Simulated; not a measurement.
# Electron–phonon scattering in WAu2 in the AlB2 type, part 2 of 4

Wanted: the electron–phonon coupling λ, α²F(ω) and the phonon-limited resistivity of WAu2 in the AlB2 type, on meshes from cheap to dear.

DFT PBE, scalar-relativistic, plane waves, PAW; PAW set soft_1.

So far. Step 2 (Rough relaxation): The largest force is now zero by symmetry and the largest stress component 0.30 GPa. Step 3 (Relaxing cell and atoms): The largest force is now zero by symmetry and the largest stress component 0.0041 GPa. The relaxed cell has a = 4.665, c = 2.709 Å (conventional setting).

The structure was built from a prototype and need not be the compound's stable phase.

### 4. Tight relaxation

No force is left; the cell is relaxed once more with another smearing and tight thresholds.

input.yaml reads:

```yaml
crystal:
  lattice:
    - [4.6651557897, 0.0, 0.0]
    - [-2.3325778949, 4.0401434265, 0.0]
    - [0.0, 0.0, 2.7094077619]
  atoms:
    - { symbol: W, position: [0.0, 0.0, 0.0] }
    - { symbol: Au, position: [0.3333333333, 0.6666666667, 0.5] }
    - { symbol: Au, position: [0.6666666667, 0.3333333333, 0.5] }
kpoints:
  mp_grid: { grid: [6, 6, 12] }
hamiltonian:
  xc: pbe
  pseudopotentials: { kind: paw, paw: { folder: soft_1 } }
scf:
  occupations: { method: methfessel_paxton, width: 0.2 }
output:
  forces: true
  stress: true
  eigenvalues: true
relax:
  adjacent_minimum: "off"
  f_tol: 0.001
  max_steps: 60
  cell: { stress_tol: 0.01 }
```

Command:

```console
$ dft run input.yaml --threads 4 --pin off --max-ram 12288MiB --backend cpu --events-out ev --progress --plain --runs-dir out
```

Numbers of over 12 decimals in the logs are rounded to 6 here.

Output:

```text
[the first part of the log is left out]
  E_vxc        = -753.787597  (∫ρ·V_xc dr)
  E_paw        = -28037.627836  (= ΣΔE_a)
  E_vpaw       = -949.139466  (= ΣTr[D̂ρ^β])
  E_aug_tail   = 0.003306  (compensation charges beyond the density's cutoff)
  E_ewald      = -7327.425187
  E_smearing   = -0.004811  (= −TS)
  E_closure    = 0.000000  (closes the sum)
  Σ components = -36686.837716   (vs F -36686.837716, Δ=0.00e0)
[...]
--- Stress (GPa, compression-positive) ---
       -0.003679      -0.000000       0.000000
       -0.000000      -0.003679       0.000000
        0.000000       0.000000      -0.004626
  P = ⅓ Tr σ = -0.0040 GPa (-0.040 kbar)
--- Band table (eV; the first three rows and the last of 49) ---
[...]
--- Relaxed structure (4 steps of the walk, 3 accepted, 1 SCFs on fresh bases) ---
[...]
cell:  # Å, volume = 51.0749 Å³
    - [4.666335, 2.8874925990198814e-11, 0.0]
    - [-2.333167, 4.041164, 0.0]
    - [0.0, 0.0, 2.708477]
  atoms:
    - { symbol: W, position: [0, 0, 0.0] }
    - { symbol: Au, position: [0.333333, 0.666667, 0.5] }
    - { symbol: Au, position: [0.666667, 0.333333, 0.5] }
```

Elapsed: 3.3 s, on 4 threads of Intel Xeon Platinum 8488C (Sapphire Rapids), shared host; peak memory 0.55 GiB; 11 s of CPU time.

Little changed from the start: no atom moved by 0.005 Å and no cell edge by 0.1 %.

This step gave:

| Item | Value |
| --- | --- |
| pressure | -0.003995 GPa |

The largest force is now zero by symmetry and the largest stress component 0.0046 GPa, small enough for phonons.

### 5. Phonons: q 2×2×2, k 4×4×6

Couplings are defined for a stable lattice alone, so phonons come first.

input.yaml reads:

```yaml
crystal:
  lattice:
    - [4.6663345672, 0.0, 0.0]
    - [-2.3331672836, 4.0411642777, 0.0]
    - [0.0, 0.0, 2.7084769574]
  atoms:
    - { symbol: W, position: [0.0, 0.0, 0.0] }
    - { symbol: Au, position: [0.3333333333, 0.6666666667, 0.5] }
    - { symbol: Au, position: [0.6666666667, 0.3333333333, 0.5] }
kpoints:
  mp_grid: { grid: [4, 4, 6] }
hamiltonian:
  xc: pbe
  pseudopotentials: { kind: paw, paw: { folder: soft_1 } }
scf:
  occupations: { method: methfessel_paxton, width: 0.2 }
output:
  eigenvalues: true
phonons:
  method: dfpt
  qmesh: [2, 2, 2]
  temperatures: { t_max: 1000, t_step: 50 }
  qpath:
    path:
      - [[0.0, 0.0, 0.0], [0.5, 0.0, 0.0], [0.33333333, 0.33333333, 0.0], [0.0, 0.0, 0.0], [0.0, 0.0, 0.5], [0.5, 0.0, 0.5], [0.33333333, 0.33333333, 0.5], [0.0, 0.0, 0.5]]
      - [[0.5, 0.0, 0.5], [0.5, 0.0, 0.0]]
      - [[0.33333333, 0.33333333, 0.5], [0.33333333, 0.33333333, 0.0]]
    npoints: 10
```

Output:

```text
Warning: phonons: the dynamical matrix that this run interpolates holds no multipole term above the dipole-dipole one, and a site of this crystal is no centre of inversion, so its interpolated transverse optical and acoustic branches and sound speeds can stay off near Gamma, and the density of states and the thermodynamics with them. What a run solves at a wave vector of phonons.qpoints, Gamma apart, where the deck admits one, is free of this, and under fd what a larger phonons.supercell samples
[...]
Crystal: 3 atoms, lattice volume = 51.075 Å³
Basis set: ecut = 420 eV, 999 PW (Γ), exchange–correlation on 64×64×40 points (8 copies of the dense FFT grid, shifted against one another)
Bands: 32, of which v1, the nominal top of the filled ones, is band 26 counted from 1 (25 counted from 0)
Symmetry: 24 space group operations
k-points: 16 of 96
[...]
SCF iter   1: F=—  HF=-36690.117797 eV  |F-HF|=—  |Δ(HF+E_count)|=         —  Δρ=1.51e-1  dr2=2.33e1  ethr=3.10e-3  ⟨swp⟩=4.5  Hψ=1674  notcnv=0
[...]
SCF iter  11: F=-36686.808393 eV  HF=-36686.808393 eV  |F-HF|=7.28e-12  |Δ(HF+E_count)|=  1.46e-11  S|Δr|=    0.00e0  Δρ=5.38e-8  dr2=1.27e-12  ethr=1.00e-12  ⟨swp⟩=5.9  Hψ=2115  notcnv=0
SCF 1 converged in 11 iterations: F = -36686.808393 eV  dr2 = 1.27e-12
[...]
SCF iter   1: F=—  HF=-36686.808392 eV  |F-HF|=—  |Δ(HF+E_count)|=         —  Δρ=1.96e-7  dr2=1.93e-11  ethr=6.21e-9  ⟨swp⟩=3.8  Hψ=3278  notcnv=0
eigensolver tolerance schedule: the retry pair's looser diagonalisation over-reported the residual by 166821.46 of it (diagonalisation noise at 0.50 of the residual, at the tolerance the schedule requests for it); recorded, not acted on — ethr = c·dr2/N_el stays at c = 1.0e-1
[...]
SCF iter   2: F=—  HF=-36686.808393 eV  |F-HF|=—  |Δ(HF+E_count)|=   1.03e-6  S|Δr|=    0.00e0  Δρ=1.39e-7  dr2=1.31e-11  ethr=1.00e-12  ⟨swp⟩=2.9  Hψ=1091  notcnv=0
SCF iter   3: F=-36686.808393 eV  HF=-36686.808393 eV  |F-HF|=2.18e-11  |Δ(HF+E_count)|=  1.46e-11  S|Δr|=    0.00e0  Δρ=8.47e-8  dr2=4.35e-12  ethr=1.00e-12  ⟨swp⟩=3.6  Hψ=1184  notcnv=0
SCF 2 converged in 3 iterations: F = -36686.808393 eV  dr2 = 4.35e-12
phonons: the bands overlap, so this run is a metal and interpolates without the dipole-dipole term. If the crystal is really an insulator or semiconductor, its LO-TO splitting is missing
NSCF: frozen V_eff on 16 k-points
WARN: eigensolver did not converge (k=9): 1 band(s) unlocked after 20 sweeps at ethr=1.25e-12 eV (storage-precision floor; scheduled 1.00e-12 eV) (lowest unlocked band 31, counted from 0; max residual 3.61e-5 eV among the unlocked bands, 3.61e-5 eV over every band; other slots of this pass that fall short are told together in one closing line; warning suppressed until the next SCF loop or pass starts)
[...]
DFPT response loops at q = (0, 0, 0) (fractional): preconditioner auto → Kerker (q_TF=auto, 2.736 Å⁻¹) (partly filled bands, converged f_vac=0.000); β = 1.00, the filter's whole step (`scf.mixing.beta` (0.50) is not read by the response loops under this deck's `scf.mixing.preconditioner`; to damp them name `kerker` or `kerker_dos`, under which they read `scf.mixing.beta`, and type it under 1.00, their step now; both keys bind the ground state too); Broyden in place of MSR1
[...]
SCF converged after 11 iterations
Stability not checked: this state was not tested for a lower state beside it, because cold or Methfessel-Paxton smearing, or corrected tetrahedra, fill the levels in a way that the test cannot read (fill_not_monotonic; see scf.lower_state_search)
Free energy (F): -36686.808393 eV
[...]
Internal energy: -36686.806616 eV  (E = F + TS)
E sigma→0 (E₀):  -36686.807949 eV
Entropy (-TS):   -0.001777 eV (-0.592 meV/atom)
Fermi energy:    21.382725 eV
[...]
--- Band table (eV; the first three rows and the last of 16) ---
  k-point 0: bands = [... 22 lower, 17.8976, 17.8976, 18.6343, 18.6343, 23.5141, 23.5141, 23.8296, 26.4493, ... 2 higher]
  k-point 1: bands = [... 22 lower, 17.3976, 18.9760, 19.8470, 19.8470, 22.3612, 22.3612, 24.0733, 26.2005, ... 2 higher]
  k-point 2: bands = [... 22 lower, 17.8743, 21.1676, 21.1676, 21.4934, 21.4934, 21.6365, 24.9936, 25.5057, ... 2 higher]
  k-point 15: bands = [... 22 lower, 19.6036, 19.9705, 20.0645, 20.3062, 21.9776, 22.4374, 24.1888, 25.9045, ... 2 higher]
--- Phonons (Γ-DFPT): 4 representative perturbations + reference (Σ response iterations 12) ---
  ASR residual: 1.248e-4 → 0.000e0 eV/Å²; symmetrization residual: 7.693e-6 eV/Å²
  ASR residual per site (eV/Å²): 7.14e-5 1.25e-4 1.25e-4
  Γ frequencies (cm⁻¹): 0.00 0.00 0.00 34.93 70.86 86.02 86.02 160.16 160.16
--- Phonons (arbitrary-q DFPT): 4 irreducible q on the 2×2×2 mesh ---
  q = [0.0000, 0.0000, 0.0000] (star 1, of the zone-centre solve; hermiticity 1.52e-6, symmetrization 1.01e-13): -0.00 -0.00 -0.00 34.93 70.86 86.02 86.02 160.16 160.16
  q = [0.0000, 0.0000, -0.5000] (star 1, 4 solved perturbations in 88 linear systems a pass and spin channel, the states on 28 of 96 k-point pairs; hermiticity 1.04e-7, symmetrization 5.31e-8): -59.24 48.52 48.52 150.10 150.10 152.52 152.52 166.07 192.75
  q = [0.0000, -0.5000, 0.0000] (star 3, 6 solved perturbations on 28 of 96 k-point pairs; hermiticity 2.21e-4, symmetrization 9.39e-6): 20.41 39.59 43.45 54.00 72.45 82.78 113.17 144.31 169.67
[...]
sum rule: each row above includes the acoustic sum rule's correction from the zone centre's row sums; it moved no ω² by more than (0.42 cm⁻¹)²
  mesh force constants: q→R imaginary residual 1.47e-17; ASR residual 1.248e-4 → 0.000e0 eV/Å²; symmetrization residual 8.882e-15 eV/Å²
  interpolated dispersion: 93 rows × 9 modes
  density of states and harmonic sums: on the 16×16×24 q-mesh, interpolated from the force constants of a 2×2×2 supercell (no non-analytic term)
  largest difference from the sums on the solved wave vectors: F 2.72e-2 eV, S 5.51e-5 and C_V 1.73e-5 eV/K
  zero-point energy: 0.055952 eV/cell   skipped modes (ω ≤ 0): 258, of them read as no rigid motion or as one in doubt: 255 (6.745e-1 modes/cell left out, lowest -90.83 cm⁻¹)   left out of the sums: 7.50e-2 of the cell's modes: C_V's classical limit lies that fraction below 3 k_B per atom; for a crystal, a wire or a layer, F and S can be off by more, and a phonons.interpolated_qmesh denser along its periods is the remedy for the sampling
```

Wall time 16 s (4 threads); peak memory 0.71 GiB; 55 s of CPU time.

The column dr2 measures how far the density is from self-consistency, as an energy; F and HF (Harris–Foulkes) agree once it is small.

This step gave:

```
share of imaginary modes in the plain interpolation between solved wavevectors : 0.0746
highest frequency, solved or plainly interpolated                              : 192.8 cm⁻¹
```

Solved on the 2×2×2 mesh alone; all other wavevectors are interpolated. Phonon branches along the path, in cm⁻¹:

| point | branch 1 | branch 2 | branch 3 | branch 4 | branch 5 | branch 6 | branch 7 | branch 8 | branch 9 |
| --- | --- | --- | --- | --- | --- | --- | --- | --- | --- |
| Γ | 0 | 0 | 0 | 35 | 71 | 86 | 86 | 160 | 160 |
| halfway | 24 | 29 | 38 | 60 | 73 | 80 | 84 | 156 | 165 |
| M | 20 | 40 | 44 | 54 | 72 | 83 | 113 | 144 | 170 |
| halfway | 24 | 37 | 42 | 51 | 74 | 81 | 120 | 143 | 169 |
| K | 31 | 31 | 41 | 49 | 77 | 77 | 134 | 134 | 169 |
| halfway | 27 | 28 | 41 | 57 | 78 | 82 | 84 | 154 | 166 |
| Γ | 0 | 0 | 0 | 35 | 71 | 86 | 86 | 160 | 160 |
| halfway | -14 | 43 | 43 | 120 | 120 | 120 | 140 | 156 | 156 |
| A | -59 | 48 | 48 | 150 | 150 | 152 | 152 | 166 | 193 |
| halfway | -76 | 36 | 66 | 142 | 142 | 146 | 153 | 171 | 189 |
| L | -89 | 14 | 100 | 115 | 134 | 141 | 154 | 179 | 184 |
| halfway | -90 | 31 | 100 | 114 | 134 | 139 | 150 | 180 | 183 |
| H | -91 | 41 | 107 | 107 | 136 | 136 | 147 | 182 | 182 |
| halfway | -80 | 36 | 69 | 140 | 141 | 144 | 152 | 173 | 188 |
| A | -59 | 48 | 48 | 150 | 150 | 152 | 152 | 166 | 193 |
| jump to L | -89 | 14 | 100 | 115 | 134 | 141 | 154 | 179 | 184 |
| halfway | -55 | 39 | 93 | 114 | 120 | 127 | 130 | 133 | 163 |
| M | 20 | 40 | 44 | 54 | 72 | 83 | 113 | 144 | 170 |
| jump to H | -91 | 41 | 107 | 107 | 136 | 136 | 147 | 182 | 182 |
| halfway | -57 | 45 | 100 | 100 | 129 | 129 | 132 | 132 | 158 |
| K | 31 | 31 | 41 | 49 | 77 | 77 | 134 | 134 | 169 |

The phonon branches as a text plot (rows in cm⁻¹):

```
    187 |                      ******************
    175 |     **              *    ***********   *     ****
    163 |*****  ************ * ****           *** *****    ******
    151 |   **      **      ********************** *     ***
    140 |     ******        ****   ***********   * * ******     *
    128 |       ***          *      **     *     ****      *****
    116 |     **   *       **         *** *      ** *****
    104 |    *            **          *****      *   *   *****
     92 |           *    **          *            *****      **
     80 |**************** *         *      **         ***     ***
     69 |*** ***     *****         *                  ***      *
     57 |  *****    ***           *          **       ***
     45 | * *********    * ********      **  ****   ** **********
     33 |***** ********** **       *    *  **     **  **        *
     21 |********  ***** *          ** *         *      *      *
     10 |*             * *            *
     -2 |               *
    -14 |                   *                                 *
    -26 |
    -38 |                    *                       *       *
    -50 |                     **                    *
    -61 |                       **             **  *        *
    -73 |                         **         **   *        *
    -85 |                           *********    *       **
         Γ    M  K      Γ       A     L  H     A|L     M|H      K
```

Lowest modes at the softest wavevector of the mesh. Modes at q = (0.500, 0.000, 0.500), with each element's share of the kinetic energy (negative means imaginary):

| mode | frequency (cm⁻¹) | W % | Au % |
| --- | --- | --- | --- |
| 1 | -88.7 | 98 | 2 |
| 2 | 13.6 | 0 | 100 |
| 3 | 99.9 | 0 | 100 |
| 4 | 114.9 | 2 | 98 |
| 5 | 133.7 | 100 | 0 |
| 6 | 141.2 | 100 | 0 |

Displacements in mode 1 (-88.7 cm⁻¹), the largest set to 1, in the home cell:
```
W1  0.00 0.00 1.00
Au2 0.08 0.05 0.00
Au3 0.08 0.05 0.00
```

Displacements in mode 6 (141.2 cm⁻¹), the largest set to 1, in the home cell:
```
W1  -0.58  1.00  0.00
Au2  0.00  0.00  0.00
Au3  0.00  0.00  0.00
```

Among the solved wavevectors the lowest mode, translations apart, is -88.7 cm⁻¹, imaginary.

### 6. Lattice stability: q 3×3×3, k 6×6×9

An imaginary mode on so few k-points may come from the sampling, so the phonons are repeated with another q and k mesh.

Edit input.yaml of step 5 so:

```diff
@@ -10,3 +10,3 @@
 kpoints:
-  mp_grid: { grid: [4, 4, 6] }
+  mp_grid: { grid: [6, 6, 9] }
 hamiltonian:
@@ -20,3 +20,3 @@
   method: dfpt
-  qmesh: [2, 2, 2]
+  qmesh: [3, 3, 3]
   temperatures: { t_max: 1000, t_step: 50 }
```

Output:

```text
[...]
Crystal: 3 atoms, lattice volume = 51.075 Å³
Basis set: ecut = 420 eV, 999 PW (Γ), exchange–correlation on 64×64×40 points (8 copies of the dense FFT grid, shifted against one another)
Bands: 32, of which v1, the nominal top of the filled ones, is band 26 counted from 1 (25 counted from 0)
Symmetry: 24 space group operations
k-points: 35 of 324
[...]
SCF iter   1: F=—  HF=-36690.185564 eV  |F-HF|=—  |Δ(HF+E_count)|=         —  Δρ=1.49e-1  dr2=2.25e1  ethr=3.10e-3  ⟨swp⟩=4.4  Hψ=3640  notcnv=0
[...]
SCF iter  11: F=-36686.853855 eV  HF=-36686.853855 eV  |F-HF|=0.00e0  |Δ(HF+E_count)|=  2.91e-11  S|Δr|=    0.00e0  Δρ=7.70e-8  dr2=2.68e-12  ethr=1.00e-12  ⟨swp⟩=6.9  Hψ=4795  notcnv=0
SCF 1 converged in 11 iterations: F = -36686.853855 eV  dr2 = 2.68e-12
[...]
SCF iter   2: F=-36686.853855 eV  HF=-36686.853855 eV  |F-HF|=1.46e-11  |Δ(HF+E_count)|=   2.58e-9  S|Δr|=    0.00e0  Δρ=1.12e-7  dr2=5.38e-12  ethr=1.00e-12  ⟨swp⟩=3.6  Hψ=4737  notcnv=0
SCF 2 converged in 2 iterations: F = -36686.853855 eV  dr2 = 5.38e-12
[...]
SCF converged after 11 iterations
[...]
Free energy (F): -36686.853855 eV
[...]
Internal energy: -36686.849065 eV  (E = F + TS)
E sigma→0 (E₀):  -36686.852658 eV
Entropy (-TS):   -0.004790 eV (-1.597 meV/atom)
Fermi energy:    21.299069 eV
[...]
--- Band table (eV; the first three rows and the last of 35) ---
  k-point 0: bands = [... 22 lower, 17.8887, 17.8887, 18.6178, 18.6178, 23.5373, 23.5373, 23.8162, 26.4386, ... 2 higher]
  k-point 1: bands = [... 22 lower, 17.6490, 18.3744, 19.2881, 19.2881, 22.8972, 22.8972, 23.9228, 26.4127, ... 2 higher]
  k-point 2: bands = [... 22 lower, 17.0862, 19.9414, 20.3956, 20.3956, 21.8941, 21.8941, 24.2678, 25.8816, ... 2 higher]
  k-point 34: bands = [... 22 lower, 19.3673, 19.3673, 20.4780, 20.4780, 21.7191, 22.9505, 24.1574, 24.1574, ... 2 higher]
[...]
ASR residual: 1.146e-4 → 0.000e0 eV/Å²; symmetrization residual: 1.177e-5 eV/Å²
  ASR residual per site (eV/Å²): 1.15e-4 1.07e-4 1.07e-4
  Γ frequencies (cm⁻¹): 0.00 0.00 0.00 23.35 72.00 95.96 95.96 163.99 163.99
--- Phonons (arbitrary-q DFPT): 6 irreducible q on the 3×3×3 mesh ---
[...]
interpolated dispersion: 93 rows × 9 modes
[...]
zero-point energy: 0.059511 eV/cell   skipped modes (ω ≤ 0): 3   left out of the sums: 6.17e-5 of the cell's modes: C_V's classical limit lies that fraction below 3 k_B per atom; for a crystal, a wire or a layer, F and S can be off by more, and a phonons.interpolated_qmesh denser along its periods is the remedy for the sampling
```

Run time: 68 s. Hardware: 4 threads; peak memory 1.1 GiB; 4.2 min of CPU time.

Numbers from this step:

* zero point energy: 0.05951 eV/cell
* share of imaginary modes in the plain interpolation between solved wavevectors: 0
* highest frequency, solved or plainly interpolated: 190.8 cm⁻¹
* Debye temperature (second moment): 214 K

Solved on the 3×3×3 mesh alone; all other wavevectors are interpolated. The phonon branches at the labelled points (cm⁻¹):

```csv
point,branch 1,branch 2,branch 3,branch 4,branch 5,branch 6,branch 7,branch 8,branch 9
Γ,0,0,0,23,72,96,96,164,164
halfway,19,28,35,67,75,92,94,158,167
M,22,44,53,59,82,82,112,144,170
halfway,28,41,42,59,76,77,121,143,169
K,31,37,37,59,71,71,135,135,169
halfway,20,31,33,65,86,89,92,156,168
Γ,0,0,0,23,72,96,96,164,164
halfway,38,38,100,100,106,113,139,159,159
A,53,53,104,104,139,155,155,158,191
halfway,39,68,99,104,137,149,156,166,187
L,23,100,101,110,115,145,158,175,180
halfway,38,103,107,112,115,135,160,176,180
H,48,113,113,114,114,119,161,178,178
halfway,40,72,100,105,137,144,158,168,185
A,53,53,104,104,139,155,155,158,191
jump to L,23,100,101,110,115,145,158,175,180
halfway,41,89,97,100,107,123,132,140,164
M,22,44,53,59,82,82,112,144,170
jump to H,48,113,113,114,114,119,161,178,178
halfway,41,91,91,97,124,124,132,132,163
K,31,37,37,59,71,71,135,135,169
```

The phonon branches as a text plot (rows in cm⁻¹):

```
    187 |                       *****       *****
    179 |                      *     *******             *
    171 |   *********         *     ***    **    *    *** *    **
    163 |***         ********     **    *******  *****   ******
    155 |   *       **       ***********     **** *
    147 |    ***   *           *   ****      **    *  ***
    139 |       ***         * * ****   *    **********
    131 |        **          * *    *   *  **       *       *****
    123 |       *  *          *      *   **         *     ***
    115 |     **           ***        *****      **  *******
    107 |    *              *   ** **********  *******   **  *
     99 |**         * **********  ******    ***  * **      **
     91 | ***        **   **         *     *      ****      *
     83 |   ****    *     *         *       *        ****    **
     76 |*      * ** * ****                                   ***
     68 | ***    *   **            *         *        *        *
     60 |  * ********             *           *       ***       *
     52 | *  ***      *        ***       *     **     ****
     44 |   *****  *         **   *     * *****     **  * ***   *
     36 |   *   *****    *  *      *               *   *     ****
     28 |  *   *** * **  ***        ** *         **
     20 |******     *****             *                 *
     12 |*             * *
      4 |*             **
         Γ    M  K      Γ       A     L  H     A|L     M|H      K
```

Lowest modes at the softest wavevector of the mesh. The modes at q = (0.000, 0.333, 0.000) (shares of kinetic energy by element, %):

| mode | frequency (cm⁻¹) | W % | Au % |
| --- | --- | --- | --- |
| 1 | 19.2 | 1 | 99 |
| 2 | 35.5 | 22 | 78 |
| 3 | 43.5 | 14 | 86 |
| 4 | 63.5 | 77 | 23 |
| 5 | 87.2 | 51 | 49 |
| 6 | 90.2 | 82 | 18 |

Displacements in mode 1 (19.2 cm⁻¹), the largest set to 1, in the home cell (x, y, z of the real part, then of the imaginary part):
```
W1   0.00  0.00  0.14  0.00  0.00  0.08
Au2  0.00  0.00 -1.00  0.00  0.00 -0.08
Au3  0.00  0.00  1.00  0.00  0.00 -0.09
```

Displacements in mode 4 (63.5 cm⁻¹), the largest set to 1, in the home cell (x, y, z of the real part, then of the imaginary part):
```
W1   0.00  0.00  0.99  0.00  0.00 -0.11
Au2  0.00  0.00 -0.13  0.00  0.00 -0.35
Au3  0.00  0.00 -0.29  0.00  0.00 -0.23
```

Among the solved wavevectors the lowest mode, translations apart, is 19.2 cm⁻¹, so these are real on this k mesh. This mesh lacks the wavevector at which the coarser one was unstable.

(Part 2 of 4 ends here.)

[Logs are printed without paths, hosts, clocks, repeated set-up lines and the standing remarks that a program may print on its own settings, such as how far it seeks lower states.]

[Hosts, paths, dates, database ids (printed as entryN), source tags and the programs' standing remarks are cut or masked in the printed files.]
